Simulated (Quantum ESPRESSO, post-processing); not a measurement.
# Thickness dependence of 2H-MoSSe, part 4 of 8

Aim: screening, gap and ionisation potential of 2H-MoSSe against the number of layers.

Quantum ESPRESSO 7.5; plane-wave DFT, PBE, GBRV ultrasoft pseudopotentials.

So far. Step 3 (Self-consistent run, 1 layer: no field): The run needed 13 iterations to bring the estimated error under 1e-09 Ry; the largest force on any atom, held or free, is 0.12 eV/Å. Step 7 (Potential by pp.x, 1 layer): The slope in the vacuum is 0.100 eV/Å for an applied 0.10 V/Å, as it should be.

### 8. Band structure, 1 layer: no field

The density is frozen and the levels are solved along a path.

Contents of n1.f0.bands.in:

```
&control
  prefix = 'n1.f0.bands'
  outdir = './out'
  pseudo_dir = './pseudo'
  calculation = 'bands'
  tefield = .true.
  dipfield = .true.
/
&system
  ibrav = 0
  nat = 3
  ntyp = 3
  ecutwfc = 40
  ecutrho = 200
  occupations = 'smearing'
  smearing = 'fd'
  degauss = 0.004
  edir = 3
  emaxpos = 0.97
  eopreg = 0.04
  eamp = 0.0
  nbnd = 17
/
&electrons
  conv_thr = 1e-07
  mixing_beta = 0.4
  electron_maxstep = 120
  mixing_mode = 'local-TF'
/
ATOMIC_SPECIES
  Se  78.9710  se_pbe_v1.uspp.F.UPF
  Mo  95.9500  mo_pbe_v1.uspp.F.UPF
  S   32.0600  s_pbe_v1.4.uspp.F.UPF
CELL_PARAMETERS angstrom
  3.21824304500000 0.00000000000000 0.00000000000000
  -1.60912152200000 2.78708023200000 0.00000000000000
  0.00000000000000 0.00000000000000 20.39307137800000
ATOMIC_POSITIONS crystal
  Se  0.333333333300 0.666666666700 0.420951816200
  Mo  0.000000000000 0.000000000000 0.504718729200
  S   0.333333333300 0.666666666700 0.579816111100
K_POINTS crystal_b
4
  0.0000000000 0.0000000000 0.0000000000 12
  0.5000000000 0.0000000000 0.0000000000 12
  0.3333333333 0.3333333333 0.0000000000 12
  0.0000000000 0.0000000000 0.0000000000 1
```

The run is started by

```console
$ cp -r out/n1.f0.save out/n1.f0.bands.save
$ cp out/n1.f0.xml out/n1.f0.bands.xml
$ OMP_NUM_THREADS=1 mpirun -n 4 pw.x -nk 4 -in n1.f0.bands.in > n1.f0.bands.out
```

Output:

```text
[banner, memory and clock lines left out]
Program PWSCF v.7.5 starts

          URL

     Presently no symmetry can be used with electric field

     Atomic positions and unit cell read from directory:
     ./out/n1.f0.bands.save/

     G-vector sticks info

     bravais-lattice index     =            0
     lattice parameter (alat)  =       6.0816  a.u.
     unit-cell volume          =    1234.3762 (a.u.)^3
     number of atoms/cell      =            3
     number of atomic types    =            3
     number of electrons       =        26.00
     number of Kohn-Sham states=           17
     kinetic-energy cutoff     =      40.0000  Ry
     charge density cutoff     =     200.0000  Ry
     Exchange-correlation=  SLA  PW   PBX  PBC
                           (   1   4   3   4   0   0   0)

     celldm(1)=   6.081598  celldm(2)=   0.000000  celldm(3)=   0.000000
     celldm(4)=   0.000000  celldm(5)=   0.000000  celldm(6)=   0.000000

     crystal axes: (cart. coord. in units of alat)
               a(1) = (   1.000000   0.000000   0.000000 )
               a(2) = (  -0.500000   0.866025   0.000000 )
               a(3) = (   0.000000   0.000000   6.336710 )

     reciprocal axes: (cart. coord. in units 2 pi/alat)
               b(1) = (  1.000000  0.577350 -0.000000 )
               b(2) = (  0.000000  1.154701  0.000000 )
               b(3) = (  0.000000 -0.000000  0.157811 )

     PseudoPot. # 1 for Se read from file:
     ./pseudo/se_pbe_v1.uspp.F.UPF
     Pseudo is Ultrasoft + core correction, Zval =  6.0
     Generated by new atomic code, or converted to UPF format
     Using radial grid of  877 points,  6 beta functions with:
                l(1) =   0
                l(2) =   0
                l(3) =   1
                l(4) =   1
                l(5) =   2
                l(6) =   2
     Q(r) pseudized with  8 coefficients,  rinner =    1.300   1.300   1.300
                                                       1.300   1.300

     PseudoPot. # 2 for Mo read from file:
     ./pseudo/mo_pbe_v1.uspp.F.UPF
     Pseudo is Ultrasoft + core correction, Zval = 14.0
     Generated by new atomic code, or converted to UPF format
     Using radial grid of  889 points,  6 beta functions with:
                l(1) =   0
                l(2) =   0
                l(3) =   1
                l(4) =   1
                l(5) =   2
                l(6) =   2
     Q(r) pseudized with  6 coefficients,  rinner =    1.000   1.000   1.000
                                                       1.000   1.000

     PseudoPot. # 3 for S  read from file:
     ./pseudo/s_pbe_v1.4.uspp.F.UPF
     Pseudo is Ultrasoft + core correction, Zval =  6.0
     Generated by new atomic code, or converted to UPF format
     Using radial grid of  907 points,  6 beta functions with:
                l(1) =   0
                l(2) =   0
                l(3) =   1
                l(4) =   1
                l(5) =   2
                l(6) =   2
     Q(r) pseudized with  8 coefficients,  rinner =    1.300   1.300   1.300
                                                       1.300   1.300

     atomic species   valence    mass     pseudopotential
     Se                6.00    78.97100     Se( 1.00)
     Mo               14.00    95.95000     Mo( 1.00)
     S                 6.00    32.06000     S ( 1.00)

     No symmetry found

   Cartesian axes

     site n.     atom                  positions (alat units)
         1        Se     tau(   1) = (   0.0000000   0.5773503   2.6674494  )
         2        Mo     tau(   2) = (   0.0000000   0.0000000   3.1982560  )
         3        S      tau(   3) = (   0.0000000   0.5773503   3.6741263  )

     number of k points=    37  Fermi-Dirac smearing, width (Ry)=  0.0040
                       cart. coord. in units 2pi/alat
        k(    1) = (   0.0000000   0.0000000   0.0000000), wk =   0.0540541
        k(    2) = (   0.0416667   0.0240563   0.0000000), wk =   0.0540541
        k(    3) = (   0.0833333   0.0481125   0.0000000), wk =   0.0540541
        k(    4) = (   0.1250000   0.0721688   0.0000000), wk =   0.0540541
        k(    5) = (   0.1666667   0.0962250   0.0000000), wk =   0.0540541
        k(    6) = (   0.2083333   0.1202813   0.0000000), wk =   0.0540541
        k(    7) = (   0.2500000   0.1443376   0.0000000), wk =   0.0540541
        k(    8) = (   0.2916667   0.1683938   0.0000000), wk =   0.0540541
        k(    9) = (   0.3333333   0.1924501   0.0000000), wk =   0.0540541
        k(   10) = (   0.3750000   0.2165064   0.0000000), wk =   0.0540541
        k(   11) = (   0.4166667   0.2405626   0.0000000), wk =   0.0540541
        k(   12) = (   0.4583333   0.2646189   0.0000000), wk =   0.0540541
        k(   13) = (   0.5000000   0.2886751   0.0000000), wk =   0.0540541
        k(   14) = (   0.4861111   0.3127314   0.0000000), wk =   0.0540541
        k(   15) = (   0.4722222   0.3367877   0.0000000), wk =   0.0540541
        k(   16) = (   0.4583333   0.3608439   0.0000000), wk =   0.0540541
        k(   17) = (   0.4444444   0.3849002   0.0000000), wk =   0.0540541
        k(   18) = (   0.4305556   0.4089564   0.0000000), wk =   0.0540541
        k(   19) = (   0.4166667   0.4330127   0.0000000), wk =   0.0540541
        k(   20) = (   0.4027778   0.4570690   0.0000000), wk =   0.0540541
        k(   21) = (   0.3888889   0.4811252   0.0000000), wk =   0.0540541
        k(   22) = (   0.3750000   0.5051815   0.0000000), wk =   0.0540541
        k(   23) = (   0.3611111   0.5292377   0.0000000), wk =   0.0540541
        k(   24) = (   0.3472222   0.5532940   0.0000000), wk =   0.0540541
        k(   25) = (   0.3333333   0.5773503   0.0000000), wk =   0.0540541
        k(   26) = (   0.3055556   0.5292377   0.0000000), wk =   0.0540541
        k(   27) = (   0.2777778   0.4811252   0.0000000), wk =   0.0540541
        k(   28) = (   0.2500000   0.4330127   0.0000000), wk =   0.0540541
        k(   29) = (   0.2222222   0.3849002   0.0000000), wk =   0.0540541
        k(   30) = (   0.1944444   0.3367877   0.0000000), wk =   0.0540541
        k(   31) = (   0.1666667   0.2886751   0.0000000), wk =   0.0540541
        k(   32) = (   0.1388889   0.2405626   0.0000000), wk =   0.0540541
        k(   33) = (   0.1111111   0.1924501   0.0000000), wk =   0.0540541
        k(   34) = (   0.0833333   0.1443376   0.0000000), wk =   0.0540541
        k(   35) = (   0.0555556   0.0962250   0.0000000), wk =   0.0540541
        k(   36) = (   0.0277778   0.0481125   0.0000000), wk =   0.0540541
        k(   37) = (   0.0000000   0.0000000   0.0000000), wk =   0.0540541

     Dense  grid:    59063 G-vectors     FFT dimensions: (  27,  27, 180)

[...]
-3.0754  -2.7011  -1.8507  -1.7907  -0.7480   2.1684   2.2539   2.4339
     2.5313

          k = 0.0833 0.0481 0.0000 (  5235 PWs)   bands (ev):

   -61.4847 -35.6395 -35.4492 -35.4317 -14.8630 -13.6029  -6.0918  -3.3781
    -3.0167  -2.8432  -1.9510  -1.7506  -0.7699   2.0347   2.1516   2.3031
     2.4991

          k = 0.1250 0.0722 0.0000 (  5231 PWs)   bands (ev):

   -61.4821 -35.6341 -35.4760 -35.4378 -14.7397 -13.5418  -5.9531  -3.6494
    -3.0703  -2.9370  -2.0811  -1.7467  -0.8315   1.7610   1.9803   2.2132
     2.6104

          k = 0.1667 0.0962 0.0000 (  5251 PWs)   bands (ev):

   -61.4788 -35.6271 -35.5107 -35.4458 -14.5732 -13.4597  -5.7819  -3.9486
    -3.3616  -2.8787  -2.1813  -1.8134  -0.9553   1.4808   1.9558   2.0514
     2.7932

          k = 0.2083 0.1203 0.0000 (  5251 PWs)   bands (ev):

   -61.4749 -35.6189 -35.5509 -35.4550 -14.3701 -13.3604  -5.6127  -4.2390
    -3.6975  -2.9095  -2.1729  -1.9465  -1.1403   1.3105   1.8807   2.0420
     2.9827

          k = 0.2500 0.1443 0.0000 (  5263 PWs)   bands (ev):

   -61.4707 -35.6101 -35.5937 -35.4650 -14.1392 -13.2487  -5.5120  -4.4707
    -4.0561  -3.0313  -2.1113  -2.0513  -1.3481   1.2624   1.7270   2.2142
     3.1551

          k = 0.2917 0.1684 0.0000 (  5259 PWs)   bands (ev):

   -61.4665 -35.6364 -35.6011 -35.4749 -13.8921 -13.1310  -5.5651  -4.6160
    -4.3807  -3.1850  -2.2688  -1.8798  -1.5175   1.3120   1.6069   2.4322
     3.2991

          k = 0.3333 0.1925 0.0000 (  5262 PWs)   bands (ev):

   -61.4626 -35.6758 -35.5929 -35.4841 -13.6440 -13.0149  -5.7625  -4.8501
    -4.4997  -3.3331  -2.3960  -1.7054  -1.5941   1.4262   1.5298   2.6547
     3.4106

          k = 0.3750 0.2165 0.0000 (  5274 PWs)   bands (ev):

   -61.4593 -35.7095 -35.5858 -35.4920 -13.4144 -12.9091  -6.0125  -5.1257
    -4.5197  -3.4584  -2.4890  -1.5606  -1.5549   1.4959   1.5754   2.8458
     3.4909

          k = 0.4167 0.2406 0.0000 (  5286 PWs)   bands (ev):

   -61.4567 -35.7352 -35.5803 -35.4980 -13.2259 -12.8227  -6.2428  -5.3405
    -4.5490  -3.5523  -2.5518  -1.4544  -1.4434   1.4943   1.7326   2.9797
     3.5435

          k = 0.4583 0.2646 0.0000 (  5298 PWs)   bands (ev):

   -61.4551 -35.7513 -35.5769 -35.5018 -13.1015 -12.7651  -6.4034  -5.4736
    -4.5799  -3.6102  -2.5881  -1.3764  -1.3467   1.5061   1.8620   3.0488
     3.5729

          k = 0.5000 0.2887 0.0000 (  5300 PWs)   bands (ev):

   -61.4545 -35.7567 -35.5757 -35.5031 -13.0580 -12.7446  -6.4610  -5.5185
    -4.5927  -3.6298  -2.6000  -1.3542  -1.3023   1.5126   1.9145   3.0674
     3.5823

          k = 0.4861 0.3127 0.0000 (  5296 PWs)   bands (ev):

   -61.4544 -35.7560 -35.5756 -35.5047 -13.0542 -12.7421  -6.4501  -5.5219
    -4.5895  -3.6379  -2.5967  -1.5141  -1.1868   1.5145   1.9215   3.0823
     3.5377

          k = 0.4722 0.3368 0.0000 (  5282 PWs)   bands (ev):

   -61.4543 -35.7536 -35.5752 -35.5094 -13.0426 -12.7345  -6.4173  -5.5324
    -4.5800  -3.6597  -2.5886  -1.7410  -1.0880   1.5168   1.9437   3.1241
     3.4196

          k = 0.4583 0.3608 0.0000 (  5280 PWs)   bands (ev):

   -61.4540 -35.7498 -35.5746 -35.5171 -13.0240 -12.7223  -6.3634  -5.5508
    -4.5648  -3.6888  -2.5801  -2.0079  -1.0196   1.5117   1.9841   3.1584
     3.2892

          k = 0.4444 0.3849 0.0000 (  5282 PWs)   bands (ev):

   -61.4536 -35.7445 -35.5738 -35.5275 -12.9991 -12.7061  -6.2892  -5.5779
    -4.5449  -3.7173  -2.5778  -2.3039  -0.9719   1.4909   2.0444   3.0264
     3.3305

          k = 0.4306 0.4090 0.0000 (  5288 PWs)   bands (ev):

   -61.4531 -35.7378 -35.5729 -35.5402 -12.9692 -12.6866  -6.1964  -5.6135
    -4.5218  -3.7380  -2.6483  -2.5563  -0.9354   1.4505   2.1217   2.8454
     3.4425

          k = 0.4167 0.4330 0.0000 (  5310 PWs)   bands (ev):

   -61.4526 -35.7298 -35.5718 -35.5548 -12.9357 -12.6650  -6.0879  -5.6553
    -4.4978  -3.7459  -2.9607  -2.5875  -0.9014   1.3912   2.2080   2.6801
     3.5704

          k = 0.4028 0.4571 0.0000 (  5320 PWs)   bands (ev):

   -61.4521 -35.7207 -35.5709 -35.5705 -12.9006 -12.6424  -5.9710  -5.6949
    -4.4765  -3.7395  -3.2831  -2.6177  -0.8640   1.3167   2.2836   2.5559
     3.7013

          k = 0.3889 0.4811 0.0000 (  5310 PWs)   bands (ev):

   -61.4516 -35.7107 -35.5873 -35.5696 -12.8660 -12.6203  -5.8775  -5.6993
    -4.4651  -3.7229  -3.5835  -2.6590  -0.8200   1.2333   2.2956   2.5246
     3.8249

          k = 0.3750 0.5052 0.0000 (  5306 PWs)   bands (ev):

   -61.4512 -35.6999 -35.6038 -35.5687 -12.8343 -12.6003  -5.8689  -5.6060
    -4.4790  -3.8578  -3.6789  -2.7086  -0.7705   1.1489   2.2429   2.5816
     3.9313

          k = 0.3611 0.5292 0.0000 (  5322 PWs)   bands (ev):

   -61.4508 -35.6891 -35.6193 -35.5679 -12.8084 -12.5839  -5.8969  -5.4658
    -4.5452  -4.0350  -3.6458  -2.7594  -0.7212   1.0736   2.1922   2.6513
     4.0123

          k = 0.3472 0.5533 0.0000 (  5318 PWs)   bands (ev):

   -61.4505 -35.6797 -35.6319 -35.5674 -12.7909 -12.5729  -5.9212  -5.3344
    -4.6586  -4.1139  -3.6162  -2.8000  -0.6825   1.0197   2.1619   2.7032
     4.0622

          k = 0.3333 0.5774 0.0000 (  5340 PWs)   bands (ev):

   -61.4505 -35.6754 -35.6373 -35.5672 -12.7845 -12.5689  -5.9306  -5.2732
    -4.7231  -4.1309  -3.6038  -2.8165  -0.6671   0.9996   2.1527   2.7229
     4.0787

          k = 0.3056 0.5292 0.0000 (  5308 PWs)   bands (ev):

   -61.4509 -35.6863 -35.6213 -35.5681 -12.8148 -12.5871  -5.8859  -5.4421
    -4.5106  -4.0923  -3.6568  -2.7424  -0.7365   1.0798   2.1760   2.6366
     4.0215

          k = 0.2778 0.4811 0.0000 (  5306 PWs)   bands (ev):

   -61.4522 -35.6968 -35.5942 -35.5709 -12.9150 -12.6437  -5.7533  -5.6143
    -4.2637  -3.9220  -3.7646  -2.5555  -0.9086   1.2510   2.1774   2.4339
     3.8905

          k = 0.2500 0.4330 0.0000 (  5290 PWs)   bands (ev):

   -61.4545 -35.6960 -35.5758 -35.5659 -13.0899 -12.7356  -5.7187  -5.4543
    -4.2327  -3.8749  -3.5253  -2.3264  -1.0936   1.3473   2.0090   2.3297
     3.7554

          k = 0.2222 0.3849 0.0000 (  5280 PWs)   bands (ev):

   -61.4578 -35.6821 -35.5828 -35.5385 -13.3287 -12.8545  -5.6582  -5.0971
    -4.3060  -3.9066  -3.1077  -2.1082  -1.2240   1.2462   1.8583   2.2509
     3.6551

          k = 0.1944 0.3368 0.0000 (  5268 PWs)   bands (ev):

   -61.4619 -35.6558 -35.5915 -35.5131 -13.6088 -12.9906  -5.5262  -4.6639
    -4.4127  -3.8686  -2.7192  -1.9418  -1.2797   1.0912   1.7653   2.1319
     3.5641

          k = 0.1667 0.2887 0.0000 (  5254 PWs)   bands (ev):

   -61.4667 -35.6195 -35.6014 -35.4905 -13.9044 -13.1333  -5.4207  -4.5040
    -4.1659  -3.7300  -2.4314  -1.8368  -1.2624   1.0529   1.7033   2.0019
     3.4307

          k = 0.1389 0.2406 0.0000 (  5238 PWs)   bands (ev):

   -61.4716 -35.6120 -35.5765 -35.4710 -14.1916 -13.2727  -5.4750  -4.3839
    -3.7755  -3.4264  -2.3489  -1.7304  -1.1685   1.1451   1.7350   1.8985
     3.2316

          k = 0.1111 0.1925 0.0000 (  5240 PWs)   bands (ev):

   -61.4764 -35.6221 -35.5318 -35.4549 -14.4509 -13.3994  -5.6616  -4.1080
    -3.4728  -3.0521  -2.3843  -1.6526  -1.0140   1.3336   1.8377   1.9109
     2.9817

          k = 0.0833 0.1443 0.0000 (  5246 PWs)   bands (ev):

   -61.4806 -35.6310 -35.4902 -35.4425 -14.6674 -13.5060  -5.8741  -3.7764
    -3.1818  -2.9142  -2.2608  -1.6554  -0.8677   1.6258   1.8935   2.1216
     2.7210

          k = 0.0556 0.0962 0.0000 (  5245 PWs)   bands (ev):

   -61.4840 -35.6381 -35.4563 -35.4336 -14.8297 -13.5864  -6.0534  -3.4541
    -3.0052  -2.8911  -2.0246  -1.7128  -0.7820   1.9748   2.0548   2.2961
     2.5186

          k = 0.0278 0.0481 0.0000 (  5227 PWs)   bands (ev):

   -61.4861 -35.6425 -35.4342 -35.4283 -14.9302 -13.6364  -6.1706  -3.1999
    -3.0688  -2.7166  -1.8653  -1.7819  -0.7498   2.1523   2.2631   2.3977
     2.5226

          k = 0.0000 0.0000 0.0000 (  5237 PWs)   bands (ev):

   -61.4868 -35.6441 -35.4265 -35.4265 -14.9642 -13.6533  -6.2111  -3.0963
    -3.0963  -2.6546  -1.8135  -1.8135  -0.7435   2.2199   2.2199   2.5588
     2.5588

     XML data file, pseudopotentials, collected wavefunctions

                                        0.00s GPU  (     425 calls)
[key lines of the parts left out:]
Dipole field         -0.0007 Ry au,
```

Wall time 17 s (4 MPI ranks of Arm Neoverse V1, shared host); peak memory 0.29 GiB.

This step gave:

| Item | Value |
| --- | --- |
| dipole along the normal | -0.03785 e·Å |
| valence top, on the run's zero | -0.6671 eV |
| conduction bottom, on the run's zero | 0.9996 eV |
| gap by band count | 1.667 eV |

Band numbers count within the set of bands kept for display. Electronic bands along the path, in eV, zero at the highest filled level of the SCF mesh; v1 is the highest filled band, c1 the lowest empty one:

| point | v4 | v3 | v2 | v1 | c1 | c2 | c3 | c4 |
| --- | --- | --- | --- | --- | --- | --- | --- | --- |
| Γ | -1.99 | -1.15 | -1.15 | -0.08 | 2.89 | 2.89 | 3.23 | 3.23 |
| halfway | -2.36 | -1.44 | -1.38 | -0.68 | 1.93 | 2.39 | 2.88 | 3.82 |
| M | -2.96 | -1.93 | -0.69 | -0.64 | 2.18 | 2.58 | 3.73 | 4.25 |
| halfway | -3.08 | -2.29 | -1.92 | -0.23 | 2.06 | 2.87 | 3.35 | 4.24 |
| K | -3.46 | -2.94 | -2.15 | 0.00 | 1.67 | 2.82 | 3.39 | 4.75 |
| halfway | -3.06 | -1.76 | -1.17 | -0.60 | 1.72 | 2.37 | 2.67 | 4.10 |
| Γ | -1.99 | -1.15 | -1.15 | -0.08 | 2.89 | 2.89 | 3.23 | 3.23 |

Along this path the valence top lies at K and the conduction bottom at K.

### 9. Polarisability from the dipole between 0 and 0.1 V/A, 1 layer

Numbers from this step:

| Property | Result |
| --- | --- |
| change of slope in the vacuum | 0.10000 eV/Å |
| polarisability a cell | 3.820 Å³ |
| sheet polarisability 4πα/A | 5.351 Å |

Change of the potential energy, second field less first against z:

| z (Å) | change of the potential energy, second field less first (eV) |
| --- | --- |
| 0.0 | -0.368 |
| 0.5 | -0.694 |
| 1.0 | -0.644 |
| 1.5 | -0.594 |
| 2.0 | -0.544 |
| 2.5 | -0.494 |
| 3.0 | -0.444 |
| 3.5 | -0.394 |
| 4.0 | -0.344 |
| 4.5 | -0.294 |
| 5.0 | -0.245 |
| 5.5 | -0.195 |
| 6.0 | -0.146 |
| 6.5 | -0.0998 |
| 7.0 | -0.0585 |
| 7.5 | -0.0284 |
| 8.0 | -0.0131 |
| 8.5 | -0.00639 |
| 9.0 | -0.00388 |
| 9.5 | -0.00369 |
| 10.0 | -0.00137 |
| 10.5 | 0.00185 |
| 11.0 | 0.00394 |
| 11.5 | 0.00529 |
| 12.0 | 0.00963 |
| 12.5 | 0.0195 |
| 13.0 | 0.0419 |
| 13.5 | 0.0786 |
| 14.0 | 0.123 |
| 14.5 | 0.171 |
| 15.0 | 0.221 |
| 15.5 | 0.271 |
| 16.0 | 0.320 |
| 16.5 | 0.370 |
| 17.0 | 0.420 |
| 17.5 | 0.470 |
| 18.0 | 0.520 |
| 18.5 | 0.570 |
| 19.0 | 0.620 |
| 19.5 | 0.670 |
| 20.0 | 0.317 |

(Continued in part 5 of 8.)

[Logs are printed without paths, hosts, clocks, repeated set-up lines and the standing remarks that a program may print on its own settings, such as how far it seeks lower states.]

[Hosts, paths, dates, database ids (printed as entryN), source tags and the programs' standing remarks are cut or masked in the printed files.]

[Maps of the electrostatic potential energy from the unnamed code leave out the sawtooth potential of an applied field or a dipole correction, so their vacuum need not be flat; planar profiles and work functions include it.]
